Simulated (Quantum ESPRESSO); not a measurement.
# SiC (F-43m): a volume series of phonon spectra, part 2 of 8

Aim: how the vibrations of SiC shift with volume, and the expansion that follows.

Quantum ESPRESSO 7.5; DFT LDA, scalar-relativistic, plane waves, GBRV ultrasoft pseudopotentials.

So far. Step 2 (Probe on a coarse mesh): The start is under -4.5 GPa at this level and looks like an insulator or semiconductor on this mesh.

## 3. Finding the static equilibrium

Phonons are second derivatives about a minimum, so cell and atoms are relaxed first, inside the symmetry of the start.

Input file relax.in:

```
&control
   calculation = 'vc-relax'
   prefix = 'x'
   outdir = './tmp'
   pseudo_dir = './pseudo'
   tprnfor = .true.
   tstress = .true.
   forc_conv_thr = 2.0d-05
   etot_conv_thr = 1.0d-07
   nstep = 40
/
&system
   ibrav = 0
   nat = 2
   ntyp = 2
   ecutwfc = 45.0
   ecutrho = 270.0
   occupations = 'fixed'
   nbnd = 6
/
&electrons
   conv_thr = 1.0d-11
   mixing_beta = 0.7
   electron_maxstep = 100
/
&ions
/
&cell
   press_conv_thr = 0.1
/
ATOMIC_SPECIES
 Si     28.0850  Si.upf
 C      12.0110  C.upf
CELL_PARAMETERS angstrom
     0.000000000    2.179000000    2.179000000
     2.179000000    0.000000000    2.179000000
     2.179000000    2.179000000    0.000000000
ATOMIC_POSITIONS crystal
 Si     0.000000000   0.000000000   0.000000000
 C      0.250000000   0.250000000   0.250000000
K_POINTS automatic
 10 10 10 0 0 0
```

On the command line:

```bash
OMP_NUM_THREADS=1 mpirun -n 8 pw.x -nk 8 -in relax.in > relax.out
```

The log of the run:

```text
[banner, memory and clock lines left out]
Program PWSCF v.7.5

     Message from routine setup:
     using ibrav=0 with symmetry is DISCOURAGED, use correct ibrav instead

     G-vector sticks info

     bravais-lattice index     =            0
     lattice parameter (alat)  =       5.8233  a.u.
     unit-cell volume          =     139.6363 (a.u.)^3
     number of atoms/cell      =            2
     number of atomic types    =            2
     number of electrons       =         8.00
     number of Kohn-Sham states=            6
     kinetic-energy cutoff     =      45.0000  Ry
     charge density cutoff     =     270.0000  Ry
     scf convergence threshold =      1.0E-11
     mixing beta               =       0.7000
     number of iterations used =            8  plain     mixing
     energy convergence thresh.=      1.0E-07
     force convergence thresh. =      2.0E-05
     press convergence thresh. =      1.0E-01
     Exchange-correlation= SLA  PZ   NOGX NOGC
                           (   1   1   0   0   0   0   0)
     nstep                     =           40

     celldm(1)=   5.823326  celldm(2)=   0.000000  celldm(3)=   0.000000
     celldm(4)=   0.000000  celldm(5)=   0.000000  celldm(6)=   0.000000

     crystal axes: (cart. coord. in units of alat)
               a(1) = (   0.000000   0.707107   0.707107 )
               a(2) = (   0.707107   0.000000   0.707107 )
               a(3) = (   0.707107   0.707107   0.000000 )

     reciprocal axes: (cart. coord. in units 2 pi/alat)
               b(1) = ( -0.707107  0.707107  0.707107 )
               b(2) = (  0.707107 -0.707107  0.707107 )
               b(3) = (  0.707107  0.707107 -0.707107 )

     PseudoPot. # 1 for Si read from file:
     ./pseudo/Si.upf
     Pseudo is Ultrasoft + core correction, Zval =  4.0
     Using radial grid of  899 points,  6 beta functions with:
                l(1) =   0
                l(2) =   0
                l(3) =   1
                l(4) =   1
                l(5) =   2
                l(6) =   2
     Q(r) pseudized with  8 coefficients,  rinner =    0.900   0.900   0.900
                                                       0.900   0.900

     PseudoPot. # 2 for C  read from file:
     ./pseudo/C.upf
     Pseudo is Ultrasoft + core correction, Zval =  4.0
     Using radial grid of  721 points,  4 beta functions with:
                l(1) =   0
                l(2) =   0
                l(3) =   1
                l(4) =   1
     Q(r) pseudized with  8 coefficients,  rinner =    1.100   1.100   1.100

     atomic species   valence    mass     pseudopotential
     Si                4.00    28.08500     Si( 1.00)
     C                 4.00    12.01100     C ( 1.00)

     24 Sym. Ops. (no inversion) found

   Cartesian axes

     site n.     atom                  positions (alat units)
         1        Si     tau(   1) = (   0.0000000   0.0000000   0.0000000  )
         2        C      tau(   2) = (   0.3535534   0.3535534   0.3535534  )

     number of k points=    47
                       cart. coord. in units 2pi/alat
        k(    1) = (   0.0000000   0.0000000   0.0000000), wk =   0.0020000
        k(    2) = (   0.0707107   0.0707107  -0.0707107), wk =   0.0160000
        k(    3) = (   0.1414214   0.1414214  -0.1414214), wk =   0.0160000
        k(    4) = (   0.2121320   0.2121320  -0.2121320), wk =   0.0160000
        k(    5) = (   0.2828427   0.2828427  -0.2828427), wk =   0.0160000
        k(    6) = (  -0.3535534  -0.3535534   0.3535534), wk =   0.0080000
        k(    7) = (   0.1414214  -0.0000000   0.0000000), wk =   0.0120000
        k(    8) = (   0.2121320   0.0707107  -0.0707107), wk =   0.0480000
        k(    9) = (   0.2828427   0.1414214  -0.1414214), wk =   0.0480000
        k(   10) = (   0.3535534   0.2121320  -0.2121320), wk =   0.0480000
        k(   11) = (  -0.2828427  -0.4242641   0.4242641), wk =   0.0480000
        k(   12) = (  -0.2121320  -0.3535534   0.3535534), wk =   0.0480000
        k(   13) = (  -0.1414214  -0.2828427   0.2828427), wk =   0.0480000
        k(   14) = (  -0.0707107  -0.2121320   0.2121320), wk =   0.0480000
        k(   15) = (   0.0000000  -0.1414214   0.1414214), wk =   0.0240000
        k(   16) = (   0.2828427  -0.0000000   0.0000000), wk =   0.0120000
[...]
Dense  grid:    10417 G-vectors     FFT dimensions: (  32,  32,  32)

     Smooth grid:     5769 G-vectors     FFT dimensions: (  25,  25,  25)

     Initial potential from superposition of free atoms

     starting charge       7.9994, renormalised to       8.0000
     Starting wfcs are    8 randomized atomic wfcs

     per-process dynamical memory:    17.6 Mb

     Self-consistent Calculation

     iteration #  1     ecut=    45.00 Ry     beta= 0.70
     Davidson diagonalization with overlap
     ethr =  1.00E-02,  avg # of iterations =  3.0

     total energy              =     -21.03244852 Ry
     estimated scf accuracy    <       0.45502042 Ry

     iteration #  2     ecut=    45.00 Ry     beta= 0.70
     Davidson diagonalization with overlap
     ethr =  5.69E-03,  avg # of iterations =  2.0

     total energy              =     -21.17430150 Ry
     estimated scf accuracy    <       0.16936383 Ry

     iteration #  3     ecut=    45.00 Ry     beta= 0.70
     Davidson diagonalization with overlap
     ethr =  2.12E-03,  avg # of iterations =  1.8

     total energy              =     -21.19876838 Ry
     estimated scf accuracy    <       0.00218553 Ry

     iteration #  4     ecut=    45.00 Ry     beta= 0.70
     Davidson diagonalization with overlap
     ethr =  2.73E-05,  avg # of iterations =  4.5

     total energy              =     -21.19975830 Ry
     estimated scf accuracy    <       0.00112002 Ry

     iteration #  5     ecut=    45.00 Ry     beta= 0.70
     Davidson diagonalization with overlap
     ethr =  1.40E-05,  avg # of iterations =  2.1

     total energy              =     -21.20006467 Ry
     estimated scf accuracy    <       0.00006663 Ry

     iteration #  6     ecut=    45.00 Ry     beta= 0.70
     Davidson diagonalization with overlap
     ethr =  8.33E-07,  avg # of iterations =  3.1

     total energy              =     -21.20007352 Ry
     estimated scf accuracy    <       0.00000331 Ry

     iteration #  7     ecut=    45.00 Ry     beta= 0.70
     Davidson diagonalization with overlap
     ethr =  4.14E-08,  avg # of iterations =  3.6

     total energy              =     -21.20007577 Ry
     estimated scf accuracy    <       0.00000048 Ry

     iteration #  8     ecut=    45.00 Ry     beta= 0.70
     Davidson diagonalization with overlap
[...]
PseudoPot. # 2 for C  read from file:
     ./pseudo/C.upf
     Pseudo is Ultrasoft + core correction, Zval =  4.0
     Using radial grid of  721 points,  4 beta functions with:
                l(1) =   0
                l(2) =   0
                l(3) =   1
                l(4) =   1
     Q(r) pseudized with  8 coefficients,  rinner =    1.100   1.100   1.100

     atomic species   valence    mass     pseudopotential
     Si                4.00    28.08500     Si( 1.00)
     C                 4.00    12.01100     C ( 1.00)

     24 Sym. Ops. (no inversion) found

   Cartesian axes

     site n.     atom                  positions (alat units)
         1        Si     tau(   1) = (  -0.0000000   0.0000000   0.0000000  )
         2        C      tau(   2) = (   0.3511385   0.3511385   0.3511385  )

     number of k points=    47
                       cart. coord. in units 2pi/alat
[...]
k(   40) = (   0.0000000  -0.2847879   0.4271819), wk =   0.0480000
        k(   41) = (  -0.1423940  -0.5695758   0.7119698), wk =   0.0480000
        k(   42) = (  -0.0711970  -0.4983789   0.6407728), wk =   0.0960000
        k(   43) = (   0.0000000  -0.4271819   0.5695758), wk =   0.0480000
        k(   44) = (  -0.7119698   0.1423940  -0.0000000), wk =   0.0240000
        k(   45) = (  -0.1423940  -0.4271819   0.7119698), wk =   0.0480000
        k(   46) = (  -0.0711970  -0.3559849   0.6407728), wk =   0.0480000
        k(   47) = (  -0.7119698   0.2847879   0.0000000), wk =   0.0240000

     Dense  grid:    10177 G-vectors     FFT dimensions: (  32,  32,  32)

     Smooth grid:     5601 G-vectors     FFT dimensions: (  25,  25,  25)

     Initial potential from superposition of free atoms

     starting charge       7.9994, renormalised to       8.0000
     Starting wfcs are    8 randomized atomic wfcs

     per-process dynamical memory:    23.1 Mb

     Self-consistent Calculation

[...]
c_bands:  1 eigenvalues not converged
[...]
total energy              =     -21.20049691 Ry
[...]
iteration #  6     ecut=    45.00 Ry     beta= 0.70
     Davidson diagonalization with overlap
     ethr =  4.03E-07,  avg # of iterations =  1.8

     total energy              =     -21.20049812 Ry
     estimated scf accuracy    <       0.00000306 Ry

     iteration #  7     ecut=    45.00 Ry     beta= 0.70
     Davidson diagonalization with overlap
     ethr =  3.82E-08,  avg # of iterations =  2.1

     total energy              =     -21.20049923 Ry
     estimated scf accuracy    <       0.00000035 Ry

     iteration #  8     ecut=    45.00 Ry     beta= 0.70
     Davidson diagonalization with overlap
     ethr =  4.37E-09,  avg # of iterations =  2.3

     total energy              =     -21.20049931 Ry
     estimated scf accuracy    <          1.5E-09 Ry

     iteration #  9     ecut=    45.00 Ry     beta= 0.70
     Davidson diagonalization with overlap
     ethr =  1.87E-11,  avg # of iterations =  4.7

     total energy              =     -21.20049932 Ry
     estimated scf accuracy    <          1.5E-09 Ry

     iteration # 10     ecut=    45.00 Ry     beta= 0.70
     Davidson diagonalization with overlap
     ethr =  1.87E-11,  avg # of iterations =  2.0

     total energy              =     -21.20049932 Ry
     estimated scf accuracy    <          1.2E-10 Ry

     iteration # 11     ecut=    45.00 Ry     beta= 0.70
     Davidson diagonalization with overlap
     ethr =  1.51E-12,  avg # of iterations =  1.4

     total energy              =     -21.20049932 Ry
     estimated scf accuracy    <          5.3E-12 Ry

     iteration # 12     ecut=    45.00 Ry     beta= 0.70
     Davidson diagonalization with overlap
     ethr =  1.00E-13,  avg # of iterations =  2.1

     total energy              =     -21.20049932 Ry
     estimated scf accuracy    <          3.7E-12 Ry

     iteration # 13     ecut=    45.00 Ry     beta= 0.70
     Davidson diagonalization with overlap
     ethr =  1.00E-13,  avg # of iterations =  1.0

     End of self-consistent calculation

          k = 0.0000 0.0000 0.0000 (   725 PWs)   bands (ev):

[...]
k = 0.1424-0.0000 0.0000 (   693 PWs)   bands (ev):

[...]
k = 0.2848 0.1424-0.1424 (   700 PWs)   bands (ev):

[...]
k = 0.3560 0.2136-0.2136 (   698 PWs)   bands (ev):

[...]
k = 0.0000-0.1424 0.1424 (   694 PWs)   bands (ev):

[...]
k = 0.2848-0.0000 0.0000 (   693 PWs)   bands (ev):

[...]
k = 0.3560 0.0712-0.0712 (   693 PWs)   bands (ev):

[...]
k = 0.4272 0.1424-0.1424 (   698 PWs)   bands (ev):

[...]
k = 0.0000-0.2848 0.2848 (   688 PWs)   bands (ev):

[...]
k = 0.4272 0.0000-0.0000 (   701 PWs)   bands (ev):

[...]
k = 0.4984 0.0712-0.0712 (   693 PWs)   bands (ev):

[...]
k = 0.5696-0.0000 0.0000 (   700 PWs)   bands (ev):

[...]
k = 0.0000-0.5696 0.5696 (   696 PWs)   bands (ev):

[...]
k =-0.7120 0.0000 0.0000 (   692 PWs)   bands (ev):

[...]
k = 0.2848 0.1424-0.0000 (   687 PWs)   bands (ev):

[...]
k = 0.3560 0.2136-0.0712 (   697 PWs)   bands (ev):

[...]
k =-0.2136-0.3560 0.4984 (   694 PWs)   bands (ev):

[...]
k = 0.4272 0.1424 0.0000 (   694 PWs)   bands (ev):

[...]
k =-0.2136-0.4984 0.6408 (   699 PWs)   bands (ev):

[...]
k =-0.1424-0.4272 0.5696 (   703 PWs)   bands (ev):

[...]
k =-0.0712-0.3560 0.4984 (   699 PWs)   bands (ev):

[...]
k = 0.0000-0.2848 0.4272 (   692 PWs)   bands (ev):

[...]
k =-0.1424-0.5696 0.7120 (   695 PWs)   bands (ev):

[...]
k =-0.0712-0.4984 0.6408 (   700 PWs)   bands (ev):

[...]
k = 0.0000-0.4272 0.5696 (   701 PWs)   bands (ev):

    -0.9075   2.3463   3.7716   6.4126  13.7091  18.1530

          k =-0.7120 0.1424-0.0000 (   710 PWs)   bands (ev):

    -0.7187   1.8030   5.5926   5.6045  11.9655  14.8901

          k =-0.1424-0.4272 0.7120 (   700 PWs)   bands (ev):

    -1.3904   2.7096   4.5376   5.9385  14.3582  17.7444

          k =-0.0712-0.3560 0.6408 (   700 PWs)   bands (ev):

    -0.8248   2.3272   4.2080   5.5417  14.5867  18.0228

          k =-0.7120 0.2848 0.0000 (   700 PWs)   bands (ev):

    -0.5725   2.2889   4.5684   4.8033  14.1283  17.5400

     highest occupied, lowest unoccupied level (ev):     9.4769   10.7779

!    total energy              =     -21.20049932 Ry
     estimated scf accuracy    <          1.1E-14 Ry

     The total energy is the sum of the following terms:
     one-electron contribution =       5.71361346 Ry
     hartree contribution      =       2.29878337 Ry
     xc contribution           =      -8.13772277 Ry
     ewald contribution        =     -21.07517339 Ry

     convergence has been achieved in  13 iterations

     Forces acting on atoms (cartesian axes, Ry/au):

     atom    1 type  1   force =     0.00000000   -0.00000000    0.00000000
     atom    2 type  2   force =     0.00000000    0.00000000    0.00000000

     Total force =     0.000000     Total SCF correction =     0.000000

     Computing stress (Cartesian axis) and pressure

          total   stress  (Ry/bohr**3)                   (kbar)     P=       -0.07
  -0.00000048  -0.00000000  -0.00000000           -0.07       -0.00       -0.00
   0.00000000  -0.00000048  -0.00000000            0.00       -0.07       -0.00
  -0.00000000  -0.00000000  -0.00000048           -0.00       -0.00       -0.07

     XML data file, charge density, pseudopotentials, collected wavefunctions
```

Elapsed: 4.4 s, on 8 MPI ranks of Arm Neoverse V1, shared host; 34 s of CPU time.

Relaxation path:

```tsv
step	energy less that of the first step (eV)	largest force (eV/Å)	volume (Å³)
1	0.0000	0.0000	20.69
2	-0.0059	0.0000	20.22
3	-0.0060	0.0000	20.27
4	-0.0060	0.0000	20.27
5	-0.0058	0.0000	20.27
```

```tsv
conventional cell, symmetrised	before	after	change
a (Å)	4.358	4.328	-0.7 %
b (Å)	4.358	4.328	-0.7 %
c (Å)	4.358	4.328	-0.7 %
volume (Å³/atom)	10.35	10.14	-2.0 %
```

Final coordinates:

```
Si C
1.0
     0.00000    2.16412    2.16412
     2.16412    0.00000    2.16412
     2.16412    2.16412    0.00000
Si C
1 1
Cartesian
  0.0000 0.0000 0.0000
  1.0821 1.0821 1.0821
```

This step gave:

* volume per atom: 10.14 Å³
* pressure: -0.007000 GPa
* gap on the k-mesh: 1.301 eV

After the last step pw.x solved the final cell once more on a basis chosen for it, which moves the energy without moving the atoms.

(Continued in part 3 of 8.)

[Logs are printed without paths, hosts, clocks, repeated set-up lines and the standing remarks that a program may print on its own settings, such as how far it seeks lower states.]

[Hosts, paths, dates, database ids (printed as entryN), source tags and the programs' standing remarks are cut or masked in the printed files.]

[A step with changed settings may run another functional than the one named; its input shows which.]

[Of the runs on displaced cells, only some may be shown.]
